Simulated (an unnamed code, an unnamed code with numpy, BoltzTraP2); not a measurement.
# Band extrema and thermoelectric coefficients of NaTlF2 (invented, CuAu-ordered zincblende type), part 3 of 4

Aim: where do the bands of NaTlF2 (invented, CuAu-ordered zincblende type) have their extrema, how heavy are electrons and holes, and what Seebeck coefficient follows?

unnamed code; DFT LDA, scalar-relativistic, plane waves, PAW.

So far, gap on the ground-state mesh (eV): step 2 (a first look on a coarse mesh) 1.58; step 3 (rough relaxation) 2.32; step 4 (relaxation) 2.19; step 5 (tight relaxation) 2.16. The relaxed cell has a = 3.672, c = 5.759 Å (conventional setting).

### 6. Bands over the whole zone

A mesh of 16×16×10 points at fixed density shows where the extrema lie and feeds the interpolation.

input.yaml reads:

```yaml
crystal:
  lattice:
    - [3.6722013374, 0.0, 0.0]
    - [0.0, 3.6722013374, 0.0]
    - [0.0, 0.0, 5.7591802613]
  atoms:
    - { symbol: Na, position: [0.0, 0.0, 0.0] }
    - { symbol: Tl, position: [0.5, 0.5, 0.5] }
    - { symbol: F, position: [0.0, 0.5, 0.201350438] }
    - { symbol: F, position: [0.5, 0.0, 0.798649562] }
kpoints:
  mp_grid: { grid: [8, 8, 6] }
  band_path:
    path:
      - [[0.0, 0.0, 0.0], [0.0, 0.5, 0.0], [0.5, 0.5, 0.0], [0.0, 0.0, 0.0], [0.0, 0.0, 0.5], [0.0, 0.5, 0.5], [0.5, 0.5, 0.5], [0.0, 0.0, 0.5]]
      - [[0.0, 0.5, 0.0], [0.0, 0.5, 0.5]]
      - [[0.5, 0.5, 0.0], [0.5, 0.5, 0.5]]
    npoints: 8
hamiltonian:
  xc: lda
scf:
  occupations: { method: gaussian, width: 0.01 }
  n_extra_bands: 10
output:
  eigenvalues: true
  boltztrap: { nscf_kmesh: [16, 16, 10] }
checkpoint:
  read: start.run
  write: ck
  compress: false
  write_wavefunctions: false
  write_every: 100000
```

The run is started by

```console
$ dft run input.yaml --threads 2 --pin off --max-ram 5120MiB --backend cpu --events-out ev --progress --plain --runs-dir out
```

Numbers of over 12 decimals in the logs are rounded to 6 here.

Log:

```text
[...]
Crystal: 4 atoms, lattice volume = 77.663 Å³
Basis set: ecut = 420 eV, 1515 PW (Γ)
Bands: 28, of which v1, the nominal top of the filled ones, is band 18 counted from 1 (17 counted from 0)
Symmetry: 8 space group operations
[...]
k-points: 60 of 384 (time reversal used)
[...]
SCF iter   1: F=—  HF=-14203.325178 eV  |F-HF|=—  |Δ(HF+E_count)|=         —  Δρ=3.33e-7  dr2=3.82e-11  ethr=4.48e-8  ⟨swp⟩=3.2  Hψ=12818  notcnv=0
eigensolver tolerance schedule: the retry pair's looser diagonalisation over-reported the residual by 422329.20 of it (diagonalisation noise at an unbounded share of the residual, at the tolerance the schedule requests for it); recorded, not acted on — ethr = c·dr2/N_el stays at c = 1.0e-1
[...]
SCF iter   2: F=-14203.325178 eV  HF=-14203.325178 eV  |F-HF|=2.91e-11  |Δ(HF+E_count)|=   1.46e-8  Δρ=2.35e-7  dr2=2.51e-11  ethr=1.00e-12  ⟨swp⟩=5.8  Hψ=6061  notcnv=0
SCF 1 converged in 2 iterations: F = -14203.325178 eV  dr2 = 2.51e-11
[...]
NSCF: frozen V_eff on 75 k-points
[...]
SCF converged after 2 iterations
Free energy (F): -14203.325178 eV
[...]
Internal energy: -14203.325178 eV  (E = F + TS)
E sigma→0 (E₀):  -14203.325178 eV
Fermi energy:    4.500602 eV
[...]
--- Band table (eV; the first three rows and the last of 60) ---
  k-point 0: bands = [... 14 lower, 0.3171, 0.6660, 0.6660, 1.2143, 7.3274, 9.5534, 11.3189, 11.3189, ... 6 higher]
  k-point 1: bands = [... 14 lower, 0.3044, 0.6463, 0.6463, 1.4275, 6.8745, 10.1211, 11.3090, 11.3090, ... 6 higher]
  k-point 2: bands = [... 14 lower, 0.3543, 0.5979, 0.5979, 1.8139, 6.1867, 11.1760, 11.2893, 11.2893, ... 6 higher]
  k-point 59: bands = [... 14 lower, 0.0864, 0.0864, 0.2909, 3.4188, 6.9917, 6.9917, 10.6830, 10.8681, ... 6 higher]
```

Elapsed: 23 s, on 2 threads of Arm Neoverse V2, shared host; peak memory 0.49 GiB; 46 s of CPU time.

Electronic bands along the path, in eV, zero at the Fermi level of the run; v1 is the highest filled band, c1 the lowest empty one:

| point | v4 | v3 | v2 | v1 | c1 | c2 | c3 | c4 |
| --- | --- | --- | --- | --- | --- | --- | --- | --- |
| Γ | -4.18 | -3.83 | -3.83 | -3.29 | 2.83 | 5.05 | 6.82 | 6.82 |
| halfway | -4.18 | -4.13 | -3.86 | -2.56 | 2.83 | 3.97 | 5.84 | 7.35 |
| X | -4.45 | -4.01 | -3.93 | -1.91 | 1.08 | 4.84 | 6.87 | 7.64 |
| halfway | -4.40 | -4.20 | -4.15 | -1.62 | 1.51 | 4.08 | 6.04 | 7.33 |
| M | -4.34 | -4.34 | -4.21 | -1.20 | 2.09 | 2.09 | 6.16 | 6.75 |
| halfway | -4.38 | -4.17 | -4.04 | -2.14 | 3.32 | 3.36 | 5.36 | 6.47 |
| Γ | -4.18 | -3.83 | -3.83 | -3.29 | 2.83 | 5.05 | 6.82 | 6.82 |
| halfway | -4.17 | -3.88 | -3.88 | -2.88 | 2.01 | 6.13 | 6.80 | 6.80 |
| Z | -4.11 | -3.94 | -3.94 | -2.49 | 1.38 | 6.78 | 6.78 | 7.35 |
| halfway | -4.07 | -4.06 | -3.93 | -2.34 | 2.43 | 3.24 | 7.28 | 7.82 |
| R | -4.07 | -4.01 | -3.92 | -2.15 | 1.27 | 4.02 | 6.16 | 7.92 |
| halfway | -4.27 | -4.12 | -4.07 | -1.64 | 1.78 | 4.17 | 5.42 | 6.56 |
| A | -4.41 | -4.41 | -4.21 | -1.08 | 2.49 | 2.49 | 6.18 | 6.37 |
| halfway | -4.28 | -4.16 | -3.94 | -2.02 | 3.16 | 3.58 | 4.34 | 8.07 |
| Z | -4.11 | -3.94 | -3.94 | -2.49 | 1.38 | 6.78 | 6.78 | 7.35 |
| jump to X | -4.45 | -4.01 | -3.93 | -1.91 | 1.08 | 4.84 | 6.87 | 7.64 |
| halfway | -4.21 | -4.01 | -3.93 | -2.02 | 1.17 | 4.34 | 6.66 | 7.98 |
| R | -4.07 | -4.01 | -3.92 | -2.15 | 1.27 | 4.02 | 6.16 | 7.92 |
| jump to M | -4.34 | -4.34 | -4.21 | -1.20 | 2.09 | 2.09 | 6.16 | 6.75 |
| halfway | -4.38 | -4.38 | -4.21 | -1.14 | 2.28 | 2.28 | 6.17 | 6.52 |
| A | -4.41 | -4.41 | -4.21 | -1.08 | 2.49 | 2.49 | 6.18 | 6.37 |

The electronic bands as a text plot (rows in eV, shown from -5.1 to 6.0 only):

```
    5.8 | +++            +  +   +          +  +       ++
    5.3 |                 ++   +    +       ++   ++
    4.9 |++   ++++           ++                      ++  +
    4.4 |  + +              +              +       +++    ++
    3.9 |   +     +        +         +  +++ +               +
    3.5 |          +      ++           +     +      +
    3.0 |++++            +  +++       +       +  ++++
    2.6 |           +   +      +      +        ++++  +         ++
    2.1 |           ++++        +    +       ++       +      ++
    1.6 |    +    ++             ++++  ++  ++          +
    1.2 |     ++++                       ++             +++++
    0.7 |
    0.3 |
   -0.2 |
   -0.7 |
   -1.1 |           ****                      ***            ****
   -1.6 |        ***    **                  **   ***
   -2.1 |    ****         *            *****        **   ****
   -2.5 |   *              *     ******               ***
   -3.0 |***                **  *
   -3.4 |                     **
   -3.9 |*********       *********************   ************
   -4.4 |********************************************************
   -4.8 |    *****                    ***************    ****  **
         Γ     X     M        Γ   Z      R     A       Z|X R|M  A
```

The path shows an indirect gap of 2.16 eV (valence top at A, conduction bottom at X). The least direct gap is 2.99 eV.

### 7. Curvature at the band edges

The curvature is taken from levels at small steps around each extremum, in 13 directions and at two step lengths.

input.yaml, the sections that differ from step 6:

```yaml
kpoints:
  mp_grid: { grid: [8, 8, 6] }
output:
  eigenvalues: true
  eigenstates:
    kpoints:
      - [0.0, -0.5, 0.0]
      - [0.004675592, -0.5, 0.0]
      - [0.0, -0.495324408, 0.0]
      - [0.0, -0.5, 0.007332816]
      - [0.003306143, -0.496693857, 0.0]
      - [0.003306143, -0.503306143, 0.0]
      - [0.003306143, -0.5, 0.005185084]
      - [0.003306143, -0.5, -0.005185084]
      [... 151 more points cut here ...]
# crystal, hamiltonian, scf, checkpoint: as in step 6
```

Log:

```text
[...]
Crystal: 4 atoms, lattice volume = 77.663 Å³
Basis set: ecut = 420 eV, 1515 PW (Γ)
Bands: 28, of which v1, the nominal top of the filled ones, is band 18 counted from 1 (17 counted from 0)
Symmetry: 8 space group operations
[...]
k-points: 60 of 384 (time reversal used)
[...]
SCF iter   2: F=-14203.325178 eV  HF=-14203.325178 eV  |F-HF|=2.91e-11  |Δ(HF+E_count)|=   1.46e-8  Δρ=2.35e-7  dr2=2.51e-11  ethr=1.00e-12  ⟨swp⟩=5.8  Hψ=6061  notcnv=0
SCF 1 converged in 2 iterations: F = -14203.325178 eV  dr2 = 2.51e-11
[...]
SCF converged after 2 iterations
Free energy (F): -14203.325178 eV
[...]
Internal energy: -14203.325178 eV  (E = F + TS)
E sigma→0 (E₀):  -14203.325178 eV
Fermi energy:    4.500602 eV
[...]
--- Band table (eV; the first three rows and the last of 60) ---
  k-point 0: bands = [... 14 lower, 0.3171, 0.6660, 0.6660, 1.2143, 7.3274, 9.5534, 11.3189, 11.3189, ... 6 higher]
  k-point 1: bands = [... 14 lower, 0.3044, 0.6463, 0.6463, 1.4275, 6.8745, 10.1211, 11.3090, 11.3090, ... 6 higher]
  k-point 2: bands = [... 14 lower, 0.3543, 0.5979, 0.5979, 1.8139, 6.1867, 11.1760, 11.2893, 11.2893, ... 6 higher]
  k-point 59: bands = [... 14 lower, 0.0864, 0.0864, 0.2909, 3.4188, 6.9917, 6.9917, 10.6830, 10.8681, ... 6 higher]
```

Wall time 15 s (2 threads); peak memory 0.41 GiB; 29 s of CPU time.

Numbers from this step:

```yaml
gap: 2.164 eV
least_direct_gap_at_the_extrema: 2.987 eV
```

Principal masses from central differences at 0.008 and 0.03 1/Å; none where several bands meet, where no mass tensor could be fitted or where the gap at the point is too small for a parabola. Band extrema:

| band | point | k1 | k2 | k3 | valleys in the zone | degeneracy | E - E_VBM (eV) | direct gap there (eV) | m1 (m_e) | m2 (m_e) | m3 (m_e) | DOS mass of one valley (m_e) | conductivity mass (m_e) | non-parabolicity (1/eV) |
| --- | --- | --- | --- | --- | --- | --- | --- | --- | --- | --- | --- | --- | --- | --- |
| conduction | X | 0 | -0.5 | 0 | 2 | 1 | 2.164 | 2.987 | 0.294 | 1.48 | 2.67 | 1.05 | 0.674 | - |
| conduction | Z | 0 | 0 | -0.5 | 1 | 1 | 2.461 | 3.871 | 0.381 | 0.566 | 0.566 | 0.496 | 0.487 | - |
| valence | A | -0.5 | -0.5 | -0.5 | 1 | 1 | 0 | 3.573 | 0.823 | 0.823 | 4.12 | 1.41 | 1.12 | - |

Cartesian directions of the cell. Directional masses, by row:

```csv
band,point,branch from the edge,offset from the edge (eV),m along 100 (m_e),m along 010 (m_e),m along 001 (m_e),m along 110 (m_e),m along 101 (m_e),m along 011 (m_e),m along 111 (m_e)
conduction,X,1,0,1.48,0.293,2.67,0.492,1.9,0.532,0.671
conduction,Z,1,0,0.566,0.566,0.38,0.566,0.456,0.456,0.487
valence,A,1,0,0.829,0.829,4.02,0.814,1.37,1.37,1.13
```

Band alignment, in eV, zero at the valence-band maximum:

```csv
,energy (eV)
conduction X,2.16
conduction Z,2.46
valence A,0.00
```

The refined gap is 2.164 eV, within a few meV of the value on the ground-state mesh. Spin–orbit coupling is left out, and with these heavy atoms it can move the edges and change the masses.

### 8. Boltzmann transport at constant relaxation time

The bands are interpolated by star functions and summed on a fine mesh. With rigid bands and one relaxation time τ, the Seebeck coefficient is free of τ and the conductivities scale with it.

This step: DFT LDA, scalar-relativistic, plane waves, PAW (unnamed code with numpy post-processing).

Numbers from this step:

| Quantity | Value |
| --- | --- |
| hole density-of-states mass at 300 K | 1.54 m_e, all valleys |
| electron density-of-states mass at 300 K | 1.71 m_e, all valleys; rough where light |
| gap used | 2.164 eV |

Rigid bands, constant relaxation time; rows that the mesh does not resolve are left out; y agrees with x. Transport, by row, the first 40 of 48 rows:

| T (K) | doping (cm^-3, + holes) | mu - E_VBM (eV) | S x (uV/K) | S z (uV/K) | sigma/tau x (1/(Ω m s)) | sigma/tau z (1/(Ω m s)) | kappa_e/tau x (W/(m K s)) | kappa_e/tau z (W/(m K s)) | S² sigma/tau x (W/(m K² s)) | S² sigma/tau z (W/(m K² s)) | R_H, B along z (cm³/C) | Lorenz number (1e-8 V²/K²) | conductivity mass (m_e) | minority/majority carriers | mean S with tau ~ 1/DOS (uV/K) |
| --- | --- | --- | --- | --- | --- | --- | --- | --- | --- | --- | --- | --- | --- | --- | --- |
| 300 | -1.00e21 | 2.358 | -59.1 | -23.7 | 5.61e19 | 5.27e18 | 3.85e14 | 3.42e13 | 1.96e11 | 2.97e9 | -0.00356 | 2.28 | 0.719 | 1.20e-41 | -38 |
| 300 | -3.00e20 | 2.25 | -111.7 | -89.9 | 1.70e19 | 2.41e18 | 1.12e14 | 1.33e13 | 2.13e11 | 1.95e10 | -0.0117 | 2.17 | 0.696 | 2.50e-39 | -73 |
| 300 | -1.00e20 | 2.194 | -183.2 | -167 | 5.68e18 | 8.86e17 | 3.49e13 | 4.57e12 | 1.91e11 | 2.47e10 | -0.0349 | 2.03 | 0.69 | 6.60e-38 | -138.8 |
| 300 | -3.00e19 | 2.152 | -277.2 | -263 | 1.70e18 | 2.74e17 | 1.01e13 | 1.36e12 | 1.31e11 | 1.90e10 | -0.116 | 1.94 | 0.688 | 1.10e-36 | -228.9 |
| 300 | -1.00e19 | 2.121 | -369 | -355.3 | 5.69e17 | 9.22e16 | 3.31e12 | 4.51e11 | 7.74e10 | 1.16e10 | -0.348 | 1.92 | 0.687 | 1.10e-35 | -319.1 |
| 300 | -3.00e18 | 2.088 | -471.7 | -458.2 | 1.71e17 | 2.78e16 | 9.88e11 | 1.35e11 | 3.80e10 | 5.83e9 | -1.16 | 1.91 | 0.687 | 1.30e-34 | -421.2 |
| 300 | -1.00e18 | 2.06 | -566 | -552.6 | 5.69e16 | 9.26e15 | 3.29e11 | 4.50e10 | 1.82e10 | 2.83e9 | -3.48 | 1.9 | 0.687 | 1.20e-33 | -515.4 |
| 300 | -1.00e17 | 2 | -764.3 | -750.9 | 5.69e15 | 9.26e14 | 3.29e10 | 4.50e9 | 3.32e9 | 5.22e8 | -34.8 | 1.9 | 0.687 | 1.20e-31 | -713.6 |
| 300 | 1.00e17 | 0.1595 | 751.5 | 720.8 | 3.18e15 | 4.82e14 | 1.83e10 | 1.85e9 | 1.79e9 | 2.51e8 | 62.6 | 1.88 | 1.24 | 1.20e-31 | 690.7 |
| 300 | 1.00e18 | 0.0998 | 553.2 | 522.5 | 3.18e16 | 4.82e15 | 1.83e11 | 1.85e10 | 9.72e9 | 1.31e9 | 6.26 | 1.88 | 1.24 | 1.20e-33 | 492.6 |
| 300 | 3.00e18 | 0.071 | 459 | 428.1 | 9.52e16 | 1.44e16 | 5.50e11 | 5.53e10 | 2.01e10 | 2.64e9 | 2.09 | 1.88 | 1.24 | 1.30e-34 | 398.5 |
| 300 | 1.00e19 | 0.0387 | 356.6 | 325.1 | 3.17e17 | 4.75e16 | 1.84e12 | 1.84e11 | 4.03e10 | 5.03e9 | 0.626 | 1.89 | 1.24 | 1.10e-35 | 296.7 |
| 300 | 3.00e19 | 0.0068 | 265.9 | 232.7 | 9.46e17 | 1.38e17 | 5.56e12 | 5.43e11 | 6.69e10 | 7.50e9 | 0.208 | 1.92 | 1.25 | 1.10e-36 | 207.3 |
| 300 | 1.00e20 | -0.0358 | 174.7 | 135.5 | 3.10e18 | 4.16e17 | 1.88e13 | 1.70e12 | 9.45e10 | 7.63e9 | 0.0625 | 1.99 | 1.28 | 6.30e-38 | 120 |
| 300 | 3.00e20 | -0.0918 | 106.7 | 53.9 | 8.89e18 | 9.06e17 | 5.57e13 | 4.18e12 | 1.01e11 | 2.63e9 | 0.0208 | 2.06 | 1.36 | 2.40e-39 | 64.3 |
| 300 | 1.00e21 | -0.2002 | 46 | -8 | 2.63e19 | 1.10e18 | 1.75e14 | 7.25e12 | 5.57e10 | 70800000 | 0.0062 | 2.21 | 1.57 | 1.10e-41 | 33.5 |
| 600 | -1.00e21 | 2.347 | -105.4 | -67.9 | 5.55e19 | 4.83e18 | 6.88e14 | 6.33e13 | 6.17e11 | 2.23e10 | -0.00357 | 2.07 | 0.729 | 2.90e-21 | -77 |
| 600 | -3.00e20 | 2.224 | -185.4 | -146.1 | 1.69e19 | 2.00e18 | 2.01e14 | 1.89e13 | 5.80e11 | 4.26e10 | -0.0118 | 1.96 | 0.709 | 1.00e-19 | -138.5 |
| 600 | -1.00e20 | 2.148 | -270.7 | -234.4 | 5.64e18 | 7.29e17 | 6.57e13 | 6.30e12 | 4.14e11 | 4.01e10 | -0.0353 | 1.91 | 0.704 | 1.40e-18 | -218.6 |
| 600 | -3.00e19 | 2.078 | -370.9 | -335.9 | 1.70e18 | 2.26e17 | 1.95e13 | 1.89e12 | 2.33e11 | 2.55e10 | -0.117 | 1.89 | 0.702 | 1.80e-17 | -316.8 |
| 600 | -1.00e19 | 2.019 | -464.5 | -429.9 | 5.65e17 | 7.59e16 | 6.48e12 | 6.29e11 | 1.22e11 | 1.40e10 | -0.352 | 1.88 | 0.701 | 1.60e-16 | -409.8 |
| 600 | -3.00e18 | 1.956 | -567.8 | -533.4 | 1.70e17 | 2.28e16 | 1.94e12 | 1.89e11 | 5.47e10 | 6.50e9 | -1.17 | 1.88 | 0.701 | 1.90e-15 | -513 |
| 600 | -1.00e18 | 1.899 | -662.4 | -628 | 5.65e16 | 7.62e15 | 6.47e11 | 6.29e10 | 2.48e10 | 3.00e9 | -3.52 | 1.88 | 0.701 | 1.70e-14 | -607.5 |
| 600 | -1.00e17 | 1.78 | -860.8 | -826.4 | 5.65e15 | 7.62e14 | 6.47e10 | 6.29e9 | 4.19e9 | 5.20e8 | -35.2 | 1.88 | 0.701 | 1.70e-12 | -805.8 |
| 600 | 1.00e17 | 0.3784 | 845.6 | 784.3 | 2.92e15 | 3.06e14 | 2.97e10 | 1.53e9 | 2.09e9 | 1.88e8 | 62.8 | 1.65 | 1.37 | 1.70e-12 | 788.4 |
| 600 | 1.00e18 | 0.2592 | 647.2 | 585.8 | 2.92e16 | 3.05e15 | 2.97e11 | 1.53e10 | 1.23e10 | 1.05e9 | 6.28 | 1.65 | 1.37 | 1.70e-14 | 590 |
| 600 | 3.00e18 | 0.2022 | 552.6 | 491.2 | 8.77e16 | 9.14e15 | 8.90e11 | 4.58e10 | 2.68e10 | 2.21e9 | 2.09 | 1.65 | 1.37 | 1.90e-15 | 495.6 |
| 600 | 1.00e19 | 0.1392 | 449.3 | 387.6 | 2.92e17 | 3.02e16 | 2.96e12 | 1.52e11 | 5.89e10 | 4.54e9 | 0.628 | 1.65 | 1.38 | 1.60e-16 | 392.6 |
| 600 | 3.00e19 | 0.0802 | 355.8 | 293.2 | 8.73e17 | 8.84e16 | 8.89e12 | 4.51e11 | 1.10e11 | 7.60e9 | 0.209 | 1.66 | 1.38 | 1.80e-17 | 300.1 |
| 600 | 1.00e20 | 0.0106 | 255.7 | 190.3 | 2.88e18 | 2.71e17 | 2.95e13 | 1.45e12 | 1.88e11 | 9.81e9 | 0.0628 | 1.67 | 1.4 | 1.40e-18 | 203.6 |
| 600 | 3.00e20 | -0.0659 | 169.8 | 98.1 | 8.35e18 | 6.39e17 | 8.78e13 | 3.91e12 | 2.41e11 | 6.15e9 | 0.0209 | 1.73 | 1.46 | 1.00e-19 | 127.1 |
| 600 | 1.00e21 | -0.1919 | 85.7 | 6.2 | 2.51e19 | 9.97e17 | 2.90e14 | 9.12e12 | 1.85e11 | 38500000 | 0.00621 | 1.92 | 1.65 | 2.70e-21 | 61.9 |
| 900 | -1.00e21 | 2.328 | -140.6 | -116.5 | 5.49e19 | 4.61e18 | 9.50e14 | 9.95e13 | 1.09e12 | 6.26e10 | -0.00358 | 1.94 | 0.739 | 2.70e-14 | -111.1 |
| 900 | -3.00e20 | 2.183 | -231.5 | -194.7 | 1.67e19 | 1.70e18 | 2.77e14 | 2.82e13 | 8.95e11 | 6.46e10 | -0.0119 | 1.84 | 0.723 | 5.80e-13 | -187.8 |
| 900 | -1.00e20 | 2.082 | -321.6 | -283.5 | 5.58e18 | 6.09e17 | 9.15e13 | 9.18e12 | 5.77e11 | 4.89e10 | -0.0355 | 1.81 | 0.718 | 6.40e-12 | -273.2 |
| 900 | -3.00e19 | 1.983 | -423.6 | -385.3 | 1.68e18 | 1.87e17 | 2.73e13 | 2.73e12 | 3.01e11 | 2.78e10 | -0.118 | 1.8 | 0.717 | 7.70e-11 | -373.6 |
| 900 | -1.00e19 | 1.896 | -517.8 | -479.4 | 5.59e17 | 6.29e16 | 9.10e12 | 9.08e11 | 1.50e11 | 1.45e10 | -0.355 | 1.8 | 0.716 | 7.00e-10 | -467.2 |
| 900 | -3.00e18 | 1.802 | -621.3 | -583 | 1.68e17 | 1.89e16 | 2.73e12 | 2.72e11 | 6.47e10 | 6.43e9 | -1.18 | 1.8 | 0.716 | 7.90e-9 | -570.6 |
| 900 | -1.00e18 | 1.717 | -716 | -677.6 | 5.59e16 | 6.31e15 | 9.09e11 | 9.07e10 | 2.87e10 | 2.90e9 | -3.55 | 1.8 | 0.716 | 7.10e-8 | -665.2 |
| 900 | -1.00e17 | 1.538 | -914.3 | -876 | 5.59e15 | 6.31e14 | 9.11e10 | 9.08e9 | 4.67e9 | 4.84e8 | -35.5 | 1.8 | 0.716 | 7.10e-6 | -863.6 |

Mean of the diagonal. Seebeck coefficient against p-type doping:

| p-type doping (cm^-3) | 300 K (μV/K) | 600 K (μV/K) | 900 K (μV/K) |
| --- | --- | --- | --- |
| 1.0e17 | 741 | 825 | 868 |
| 1.0e18 | 543 | 627 | 670 |
| 3.0e18 | 449 | 532 | 575 |
| 1.0e19 | 346 | 429 | 472 |
| 3.0e19 | 255 | 335 | 377 |
| 1.0e20 | 162 | 234 | 274 |
| 3.0e20 | 89.1 | 146 | 183 |
| 1.0e21 | 28 | 59.2 | 87.5 |

Density of states against energy, zero at the valence-band maximum; read off at these points:

```
energy (eV)  density of states (states/eV/cell)
      -1.50                                0.74
      -1.40                                1.23
      -1.30                                1.40
      -1.20                                1.54
      -1.10                                1.88
      -1.06                                2.10
      -1.00                                2.06
      -0.90                                1.98
      -0.80                                1.67
      -0.70                                1.33
      -0.60                                1.06
      -0.50                               0.928
      -0.40                               0.779
      -0.30                               0.691
      -0.20                               0.575
      -0.10                               0.398
       0.00                               0.033
       0.10                                   0
       0.20                                   0
       0.30                                   0
       0.40                                   0
       0.50                                   0
       0.60                                   0
       0.70                                   0
       0.80                                   0
       0.90                                   0
       1.00                                   0
       1.10                                   0
       1.20                                   0
       1.30                                   0
       1.40                                   0
       1.50                                   0
       1.60                                   0
       1.70                                   0
       1.80                                   0
       1.90                                   0
       2.00                                   0
       2.10                                   0
       2.20                                0.23
       2.30                               0.484
       2.40                               0.769
       2.50                               0.798
       2.60                               0.824
       2.70                               0.935
       2.80                               0.986
       2.90                                1.04
       3.00                                1.11
       3.10                                1.20
       3.20                                1.29
       3.30                                1.26
       3.40                                1.29
       3.50                                1.44
       3.60                                1.62
```

Settings: bands on 16×16×10 points, 1708 star functions (5 a point), sums on 90×90×60; no shift of the gap.

The thermal density-of-states mass of electrons, 1.7 mₑ, agrees with 1.7 mₑ from the curvature and the valley count.

[end of part 3 of 4]

[Launcher and loader lines and one remark on files are left out of these logs.]

[Logs are printed without paths, hosts, clocks, repeated set-up lines and the standing remarks that a program may print on its own settings, such as how far it seeks lower states.]

[Hosts, paths, dates, database ids (printed as entryN), source tags and the programs' standing remarks are cut or masked in the printed files.]
